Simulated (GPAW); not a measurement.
**Work function of B/Cu(100) at several levels**

The cell holds 5 atoms: 4 Cu and 1 B. Its edges and angles: a = 2.553 Å, b = 2.553 Å, c = 23.575 Å, α = 90.0°, β = 90.0°, γ = 90.0°. Vacuum lies along c.

```
method                              : GPAW, PAW setups; slab in vacuum (and 2 further levels or steps)
program                             : GPAW 26.7.0
settings of one run                 : mode pw, cutoff 500 eV, PBE, k mesh (12, 12), fermi-dirac smearing, smearing width 0.1 eV, nbands 200, dipole on, probe 5.8 Å
cost                                : 10 runs, 53 min in all on 1 thread of Arm Neoverse V2, shared host (the runs of this entry)
notes                               : The in-plane lattice was kept as typed, which isn’t the functional’s own and leaves some strain; spin-orbit coupling and temperature are left out.
work function, upper and lower face : 5.725 and 4.548 eV
dipole along the normal             : -0.0424 e Å
```

With plane waves and PBE the work function is 5.73 eV on the upper face and 4.55 eV on the lower. The two faces differ by 1.2 eV, the step that the slab's dipole makes (e p/(ε0 A) gives 1.2 eV), so the dipole layer is needed.

[Logs are printed without paths, hosts, clocks, repeated set-up lines and the standing remarks that a program may print on its own settings, such as how far it seeks lower states.]

[Hosts, paths, dates, database ids (printed as entryN), source tags and the programs' standing remarks are cut or masked in the printed files.]
